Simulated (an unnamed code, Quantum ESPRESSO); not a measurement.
Entries from a set of simulations; values are calculated unless marked as measured.

```
! title: Evanescent states of NaI, rock salt type, lattice constant set to 6.431 Å
! method: plane-wave DFT, LDA, PseudoDojo norm-conserving pseudopotentials (and 2 further levels or steps)
! program: Quantum ESPRESSO 7.5 and the unnamed code
! settings of one run: cutoff 76 Ry, fixed occupations, nbnd 20, SCF threshold 1.00e-9 Ry, dojo-sr-lda-0.4.1-standard potentials, 6×6×4 k-mesh, mpi ranks 2, pools 2, omp threads 1
! notes: The structure was built from a prototype and need not be the compound’s stable phase. A semilocal gap is too small, often by a third to a half and by more in narrow-gap crystals, so real barriers decay faster. Spin-orbit coupling is left out; depending on the atoms that carry the levels of interest, it can split and shift them by tens to hundreds of meV.
! gap on the SCF mesh: 3.38 eV
! smallest κ at mid-gap among the four k points, at the zone centre: 0.248 Å⁻¹
! peak of the smallest κ in the stop band at the zone centre: 0.248 Å⁻¹
! peak of the smallest κ in the stop band at (1/2, 0): 0.407 Å⁻¹
! peak of the smallest κ in the stop band at (1/2, 1/2): 0.427 Å⁻¹
! peak of the smallest κ in the stop band at (1/4, 0): 0.420 Å⁻¹
! energy of the peak at the zone centre, over the highest filled level: 1.44 eV
! peak at the zone centre by the unnamed code: 0.248 Å⁻¹
CELL_PARAMETERS angstrom
4.54740 0.00000 0.00000
0.00000 4.54740 0.00000
0.00000 0.00000 6.43100
ATOMIC_POSITIONS crystal
Na 0.00000 0.00000 0.00000
I 0.50000 0.50000 0.00000
Na 0.50000 0.50000 0.50000
I 0.00000 0.00000 0.50000
```

Wall times in the study that this comes from, which may hold more runs than are used here (LDA, NaI, 4 atoms), on shared hosts:

| program | run | k-mesh | cutoff | hardware | wall time |
| --- | --- | --- | --- | --- | --- |
| unnamed code | SCF and transmission | 6×6×4 | 420 eV | 2 threads of Intel Xeon Platinum 8488C (Sapphire Rapids) | 19 s |

Each time is that of one step. Some steps read the files of earlier runs, which need not all be listed here.

[Logs are printed without paths, hosts, clocks, repeated set-up lines and the standing remarks that a program may print on its own settings, such as how far it seeks lower states.]

[Hosts, paths, dates, database ids (printed as entryN), source tags and the programs' standing remarks are cut or masked in the printed files.]

[Maps of the electrostatic potential energy from the unnamed code leave out the sawtooth potential of an applied field or a dipole correction, so their vacuum need not be flat; planar profiles and work functions include it.]
